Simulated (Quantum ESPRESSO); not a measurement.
# 1T-SnS2, 1 layer, rectangular cell, stepped through strain along the first axis, part 5 of 7

What law, if any, do the results for 1T-SnS2, 1 layer, rectangular cell follow against strain along the first axis?

Quantum ESPRESSO 7.5; plane-wave DFT, PBE, GBRV ultrasoft pseudopotentials.

So far. Step 3 (Relaxation with pw.x, -4 %): The relaxation lowers the energy by 3 meV an atom. Step 6 (Band structure, -4 %): Along this path the valence top lies between Y and Γ and the conduction bottom at S.

## (7) Relaxing the ions, -3 %

m1.relax.in

```
&control
  prefix = 'm1.relax'
  outdir = './out'
  pseudo_dir = './pseudo'
  nstep = 40
  forc_conv_thr = 0.0003
  calculation = 'relax'
  tstress = .true.
/
&system
  ibrav = 0
  nat = 6
  ntyp = 2
  ecutwfc = 50
  ecutrho = 250
  occupations = 'smearing'
  smearing = 'fd'
  degauss = 0.002
/
&electrons
  conv_thr = 1e-09
  mixing_beta = 0.4
  electron_maxstep = 120
  mixing_mode = 'plain'
/
&ions
/
ATOMIC_SPECIES
  S   32.0600  s_pbe_v1.4.uspp.F.UPF
  Sn  118.7100  sn_pbe_v1.4.uspp.F.UPF
CELL_PARAMETERS angstrom
  3.56870463277000 0.00000000000000 0.00000000000000
  0.00000000000000 6.37218144800000 0.00000000000000
  0.00000000000000 0.00000000000000 16.81516684300000
ATOMIC_POSITIONS crystal
  S   0.500000000000 0.166717881100 0.411624901900
  S   0.000000000100 0.666717886100 0.411624856900
  Sn  0.000000000000 0.000000000000 0.500000000000
  Sn  0.500000000000 0.500000000000 0.500000000000
  S   0.000000000000 0.333282113900 0.588375143100
  S   0.500000000000 0.833282118900 0.588375098100
K_POINTS automatic
  8 4 1 0 0 0
```

The run is started by

```console
> OMP_NUM_THREADS=1 mpirun -n 4 pw.x -nk 2 -in m1.relax.in > m1.relax.out
```

What it wrote:

```text
[banner, memory and clock lines left out]
Program PWSCF v.7.5 starts
[...]
Message from routine setup:
[...]
number of electrons       =        52.00
     number of Kohn-Sham states=           31
     kinetic-energy cutoff     =      50.0000  Ry
     charge density cutoff     =     250.0000  Ry
[...]
number of k points=    15  Fermi-Dirac smearing, width (Ry)=  0.0020
[...]
Dense  grid:   172203 G-vectors     FFT dimensions: (  36,  64, 160)
[...]
negative rho (up, down):  2.596E-04 0.000E+00
     Starting wfcs are   34 randomized atomic wfcs
[...]
negative rho (up, down):  1.043E-04 0.000E+00
[...]
estimated scf accuracy    <       1.07044575 Ry
[...]
negative rho (up, down):  2.030E-04 0.000E+00
[...]
estimated scf accuracy    <       0.16201601 Ry
[...]
negative rho (up, down):  3.134E-04 0.000E+00
[...]
estimated scf accuracy    <       0.01850866 Ry
[...]
negative rho (up, down):  3.938E-04 0.000E+00
[...]
estimated scf accuracy    <       0.00458026 Ry
[...]
negative rho (up, down):  4.233E-04 0.000E+00
[...]
estimated scf accuracy    <       0.00278529 Ry
[...]
negative rho (up, down):  4.397E-04 0.000E+00
[...]
estimated scf accuracy    <       0.00013177 Ry
[...]
negative rho (up, down):  4.444E-04 0.000E+00
[...]
estimated scf accuracy    <       0.00011130 Ry
[...]
negative rho (up, down):  4.469E-04 0.000E+00
[...]
estimated scf accuracy    <       0.00001198 Ry
[...]
negative rho (up, down):  4.483E-04 0.000E+00
[...]
estimated scf accuracy    <       0.00000018 Ry
[...]
negative rho (up, down):  4.492E-04 0.000E+00
[...]
estimated scf accuracy    <       0.00000104 Ry
[...]
negative rho (up, down):  4.498E-04 0.000E+00
[...]
estimated scf accuracy    <       0.00000022 Ry
[...]
negative rho (up, down):  4.502E-04 0.000E+00
[...]
estimated scf accuracy    <          8.2E-09 Ry
[...]
negative rho (up, down):  4.504E-04 0.000E+00
[...]
estimated scf accuracy    <          1.3E-09 Ry
[...]
negative rho (up, down):  4.507E-04 0.000E+00
[...]
the Fermi energy is    -1.2715 ev
!    total energy              =    -415.04131972 Ry
     estimated scf accuracy    <          1.8E-11 Ry
     smearing contrib. (-TS)   =      -0.00000000 Ry
     internal energy E=F+TS    =    -415.04131972 Ry
[...]
one-electron contribution =   -1408.73636439 Ry
     hartree contribution      =     718.38431298 Ry
     xc contribution           =    -119.97560264 Ry
     ewald contribution        =     395.28633433 Ry
     convergence has been achieved in  14 iterations
     negative rho (up, down):  4.507E-04 0.000E+00
[...]
Total force =     0.016781     Total SCF correction =     0.000007
[...]
negative rho (up, down):  4.507E-04 0.000E+00
[...]
negative rho (up, down):  4.498E-04 0.000E+00
[...]
negative rho (up, down):  4.498E-04 0.000E+00
[...]
estimated scf accuracy    <       0.00000705 Ry
[...]
negative rho (up, down):  4.499E-04 0.000E+00
[...]
estimated scf accuracy    <       0.00000124 Ry
[...]
negative rho (up, down):  4.499E-04 0.000E+00
[...]
estimated scf accuracy    <       0.00000017 Ry
[...]
negative rho (up, down):  4.500E-04 0.000E+00
[...]
estimated scf accuracy    <       0.00000002 Ry
[...]
negative rho (up, down):  4.500E-04 0.000E+00
[...]
estimated scf accuracy    <          2.0E-09 Ry
[...]
negative rho (up, down):  4.499E-04 0.000E+00
[...]
the Fermi energy is    -1.2923 ev
!    total energy              =    -415.04156808 Ry
     estimated scf accuracy    <          4.5E-10 Ry
     smearing contrib. (-TS)   =      -0.00000000 Ry
     internal energy E=F+TS    =    -415.04156808 Ry
[...]
one-electron contribution =   -1407.08286930 Ry
     hartree contribution      =     717.56176180 Ry
     xc contribution           =    -119.96590371 Ry
     ewald contribution        =     394.44544313 Ry
     convergence has been achieved in   6 iterations
     negative rho (up, down):  4.499E-04 0.000E+00
[...]
Total force =     0.012828     Total SCF correction =     0.000057
[...]
negative rho (up, down):  4.499E-04 0.000E+00
[...]
negative rho (up, down):  4.490E-04 0.000E+00
[...]
negative rho (up, down):  4.490E-04 0.000E+00
[...]
estimated scf accuracy    <       0.00000844 Ry
[...]
negative rho (up, down):  4.491E-04 0.000E+00
[...]
estimated scf accuracy    <       0.00000150 Ry
[...]
negative rho (up, down):  4.492E-04 0.000E+00
[...]
estimated scf accuracy    <       0.00000021 Ry
[...]
negative rho (up, down):  4.492E-04 0.000E+00
[...]
estimated scf accuracy    <       0.00000002 Ry
[...]
negative rho (up, down):  4.492E-04 0.000E+00
[...]
estimated scf accuracy    <          2.4E-09 Ry
[...]
negative rho (up, down):  4.492E-04 0.000E+00
[...]
estimated scf accuracy    <          3.4E-10 Ry
[...]
negative rho (up, down):  4.492E-04 0.000E+00
[...]
estimated scf accuracy    <          3.2E-11 Ry
[...]
negative rho (up, down):  4.492E-04 0.000E+00
[...]
estimated scf accuracy    <          2.6E-11 Ry
[...]
negative rho (up, down):  4.492E-04 0.000E+00
[...]
the Fermi energy is    -1.3152 ev
!    total energy              =    -415.04176521 Ry
     estimated scf accuracy    <          3.9E-13 Ry
     smearing contrib. (-TS)   =      -0.00000000 Ry
     internal energy E=F+TS    =    -415.04176521 Ry
[...]
one-electron contribution =   -1405.26788403 Ry
     hartree contribution      =     716.65932121 Ry
     xc contribution           =    -119.95529427 Ry
     ewald contribution        =     393.52209187 Ry
     convergence has been achieved in   9 iterations
     negative rho (up, down):  4.492E-04 0.000E+00
[...]
Total force =     0.008536     Total SCF correction =     0.000001
[...]
negative rho (up, down):  4.492E-04 0.000E+00
[...]
negative rho (up, down):  4.477E-04 0.000E+00
[...]
negative rho (up, down):  4.477E-04 0.000E+00
[...]
estimated scf accuracy    <       0.00001962 Ry
[...]
negative rho (up, down):  4.479E-04 0.000E+00
[...]
estimated scf accuracy    <       0.00000342 Ry
[...]
negative rho (up, down):  4.480E-04 0.000E+00
[...]
estimated scf accuracy    <       0.00000054 Ry
[...]
negative rho (up, down):  4.481E-04 0.000E+00
[...]
estimated scf accuracy    <       0.00000005 Ry
[...]
negative rho (up, down):  4.481E-04 0.000E+00
[...]
estimated scf accuracy    <          7.0E-09 Ry
[...]
negative rho (up, down):  4.481E-04 0.000E+00
[...]
estimated scf accuracy    <          1.4E-09 Ry
[...]
negative rho (up, down):  4.481E-04 0.000E+00
[...]
estimated scf accuracy    <          5.0E-11 Ry
[...]
negative rho (up, down):  4.481E-04 0.000E+00
[...]
estimated scf accuracy    <          7.9E-11 Ry
[...]
negative rho (up, down):  4.481E-04 0.000E+00
[...]
the Fermi energy is    -1.3489 ev
!    total energy              =    -415.04191346 Ry
     estimated scf accuracy    <          2.1E-12 Ry
     smearing contrib. (-TS)   =      -0.00000000 Ry
     internal energy E=F+TS    =    -415.04191346 Ry
[...]
one-electron contribution =   -1402.55193821 Ry
     hartree contribution      =     715.30858702 Ry
     xc contribution           =    -119.93946487 Ry
     ewald contribution        =     392.14090261 Ry
     convergence has been achieved in   9 iterations
     negative rho (up, down):  4.481E-04 0.000E+00
[...]
Total force =     0.002254     Total SCF correction =     0.000003
[...]
negative rho (up, down):  4.481E-04 0.000E+00
[...]
negative rho (up, down):  4.476E-04 0.000E+00
[...]
negative rho (up, down):  4.476E-04 0.000E+00
[...]
estimated scf accuracy    <       0.00000231 Ry
[...]
negative rho (up, down):  4.477E-04 0.000E+00
[...]
estimated scf accuracy    <       0.00000042 Ry
[...]
negative rho (up, down):  4.477E-04 0.000E+00
[...]
estimated scf accuracy    <       0.00000005 Ry
[...]
negative rho (up, down):  4.477E-04 0.000E+00
[...]
estimated scf accuracy    <          7.9E-09 Ry
[...]
negative rho (up, down):  4.477E-04 0.000E+00
[...]
estimated scf accuracy    <          6.4E-10 Ry
[...]
negative rho (up, down):  4.477E-04 0.000E+00
[...]
estimated scf accuracy    <          1.4E-10 Ry
[...]
negative rho (up, down):  4.477E-04 0.000E+00
[...]
estimated scf accuracy    <          1.9E-11 Ry
[...]
negative rho (up, down):  4.477E-04 0.000E+00
[...]
the Fermi energy is    -1.1436 ev
!    total energy              =    -415.04192447 Ry
     estimated scf accuracy    <          3.0E-12 Ry
     smearing contrib. (-TS)   =      -0.00000000 Ry
     internal energy E=F+TS    =    -415.04192447 Ry
[...]
one-electron contribution =   -1401.62285423 Ry
     hartree contribution      =     714.84650323 Ry
     xc contribution           =    -119.93405512 Ry
     ewald contribution        =     391.66848165 Ry
     convergence has been achieved in   8 iterations
     negative rho (up, down):  4.477E-04 0.000E+00
[...]
Total force =     0.000662     Total SCF correction =     0.000003
[...]
negative rho (up, down):  4.477E-04 0.000E+00
[...]
negative rho (up, down):  4.477E-04 0.000E+00
[...]
negative rho (up, down):  4.477E-04 0.000E+00
[...]
estimated scf accuracy    <       0.00000002 Ry
[...]
negative rho (up, down):  4.477E-04 0.000E+00
[...]
estimated scf accuracy    <          4.4E-09 Ry
[...]
negative rho (up, down):  4.477E-04 0.000E+00
[...]
estimated scf accuracy    <          3.3E-10 Ry
[...]
negative rho (up, down):  4.477E-04 0.000E+00
[...]
estimated scf accuracy    <          8.5E-11 Ry
[...]
negative rho (up, down):  4.477E-04 0.000E+00
[...]
estimated scf accuracy    <          2.8E-11 Ry
[...]
negative rho (up, down):  4.477E-04 0.000E+00
[...]
the Fermi energy is    -1.1436 ev
!    total energy              =    -415.04192491 Ry
     estimated scf accuracy    <          2.1E-12 Ry
     smearing contrib. (-TS)   =      -0.00000000 Ry
     internal energy E=F+TS    =    -415.04192491 Ry
[...]
one-electron contribution =   -1401.59779369 Ry
     hartree contribution      =     714.83402015 Ry
     xc contribution           =    -119.93389853 Ry
     ewald contribution        =     391.65574716 Ry
     convergence has been achieved in   6 iterations
     negative rho (up, down):  4.477E-04 0.000E+00
[...]
Total force =     0.000610     Total SCF correction =     0.000002
[...]
negative rho (up, down):  4.477E-04 0.000E+00
[...]
```

Wall time 4.7 min (4 MPI ranks of Arm Neoverse V1, shared host); peak memory 1 GiB; 19 min of CPU time.

Relaxation path:

```
step  energy less that of the first step (eV)  largest force (eV/Å)
   1                                   0.0000                0.2157
   2                                  -0.0034                0.1649
   3                                  -0.0061                0.1097
   4                                  -0.0081                0.0290
   5                                  -0.0082                0.0085
   6                                  -0.0082                0.0078
```

The atoms that moved most (Å):

```
atom     dx      dy      dz  length
  S1  0.000   0.003  -0.019   0.019
  S6  0.000  -0.003   0.019   0.019
  S2  0.000   0.003  -0.019   0.019
  S5  0.000  -0.003   0.019   0.019
```

The relaxation lowers the energy by 1 meV an atom.

Numbers from this step:

- free energy: -5646.9331 eV
- Fermi energy: -1.144 eV

## (8) Ground state, -3 %

m1.scf.in

```
&control
  prefix = 'm1.scf'
  outdir = './out'
  pseudo_dir = './pseudo'
  calculation = 'scf'
  tprnfor = .true.
/
&system
  ibrav = 0
  nat = 6
  ntyp = 2
  ecutwfc = 40
  ecutrho = 200
  occupations = 'smearing'
  smearing = 'fd'
  degauss = 0.002
  nbnd = 30
/
&electrons
  conv_thr = 1e-09
  mixing_beta = 0.4
  electron_maxstep = 120
  mixing_mode = 'plain'
/
ATOMIC_SPECIES
  S   32.0600  s_pbe_v1.4.uspp.F.UPF
  Sn  118.7100  sn_pbe_v1.4.uspp.F.UPF
CELL_PARAMETERS angstrom
  3.56870463277000 0.00000000000000 0.00000000000000
  0.00000000000000 6.37218144800000 0.00000000000000
  0.00000000000000 0.00000000000000 16.81516684300000
ATOMIC_POSITIONS crystal
  S   0.500000000000 0.167193283400 0.410492875000
  S   0.000000000100 0.667193286800 0.410492882000
  Sn  0.000000000000 0.000000000000 0.500000000000
  Sn  0.500000000000 0.500000000000 0.500000000000
  S   0.000000000000 0.332806713200 0.589507118000
  S   0.500000000000 0.832806716600 0.589507125000
K_POINTS automatic
  8 4 1 0 0 0
```

The run is started by

```console
> OMP_NUM_THREADS=1 mpirun -n 4 pw.x -nk 2 -in m1.scf.in > m1.scf.out
```

What it wrote:

```text
[banner, memory and clock lines left out]
Program PWSCF v.7.5 starts
[...]
Message from routine setup:
[...]
number of electrons       =        52.00
     number of Kohn-Sham states=           30
     kinetic-energy cutoff     =      40.0000  Ry
     charge density cutoff     =     200.0000  Ry
[...]
number of k points=    15  Fermi-Dirac smearing, width (Ry)=  0.0020
[...]
Dense  grid:   123195 G-vectors     FFT dimensions: (  32,  60, 144)
[...]
negative rho (up, down):  2.843E-04 0.000E+00
     Starting wfcs are   34 randomized atomic wfcs
[...]
negative rho (up, down):  7.983E-06 0.000E+00
[...]
estimated scf accuracy    <       1.07200590 Ry
[...]
negative rho (up, down):  5.335E-07 0.000E+00
[...]
estimated scf accuracy    <       0.17098305 Ry
[...]
negative rho (up, down):  1.559E-06 0.000E+00
[...]
estimated scf accuracy    <       0.01942619 Ry
[...]
negative rho (up, down):  3.626E-05 0.000E+00
[...]
estimated scf accuracy    <       0.00494712 Ry
[...]
negative rho (up, down):  4.998E-05 0.000E+00
[...]
estimated scf accuracy    <       0.00352481 Ry
[...]
negative rho (up, down):  6.250E-05 0.000E+00
[...]
estimated scf accuracy    <       0.00012818 Ry
[...]
negative rho (up, down):  6.667E-05 0.000E+00
[...]
estimated scf accuracy    <       0.00011188 Ry
[...]
negative rho (up, down):  6.969E-05 0.000E+00
[...]
estimated scf accuracy    <       0.00000784 Ry
[...]
negative rho (up, down):  7.156E-05 0.000E+00
[...]
estimated scf accuracy    <       0.00000235 Ry
[...]
negative rho (up, down):  7.276E-05 0.000E+00
[...]
estimated scf accuracy    <       0.00000168 Ry
[...]
negative rho (up, down):  7.357E-05 0.000E+00
[...]
estimated scf accuracy    <       0.00000017 Ry
[...]
negative rho (up, down):  7.406E-05 0.000E+00
[...]
estimated scf accuracy    <       0.00000003 Ry
[...]
negative rho (up, down):  7.434E-05 0.000E+00
[...]
estimated scf accuracy    <          5.8E-09 Ry
[...]
negative rho (up, down):  7.477E-05 0.000E+00
[...]
the Fermi energy is    -1.1629 ev
!    total energy              =    -415.02912297 Ry
     estimated scf accuracy    <          3.8E-10 Ry
     smearing contrib. (-TS)   =      -0.00000000 Ry
     internal energy E=F+TS    =    -415.02912297 Ry
[...]
one-electron contribution =   -1401.59044558 Ry
     hartree contribution      =     714.84202260 Ry
     xc contribution           =    -119.93644720 Ry
     ewald contribution        =     391.65574722 Ry
     convergence has been achieved in  14 iterations
     negative rho (up, down):  7.477E-05 0.000E+00
[...]
Total force =     0.000673     Total SCF correction =     0.000051
[...]
```

Wall time 49 s (4 MPI ranks); peak memory 0.64 GiB; 3.3 min of CPU time.

Numbers from this step:

```
free energy                          : -5646.7589 eV
Fermi energy                         : -1.163 eV
valence top, on the run's zero       : -1.918 eV
conduction bottom, on the run's zero : -0.5697 eV
gap by band count                    : 1.349 eV
```

(Part 5 of 7 ends here.)

[Logs are printed without paths, hosts, clocks, repeated set-up lines and the standing remarks that a program may print on its own settings, such as how far it seeks lower states.]

[Hosts, paths, dates, database ids (printed as entryN), source tags and the programs' standing remarks are cut or masked in the printed files.]

[Maps of the electrostatic potential energy from the unnamed code leave out the sawtooth potential of an applied field or a dipole correction, so their vacuum need not be flat; planar profiles and work functions include it.]
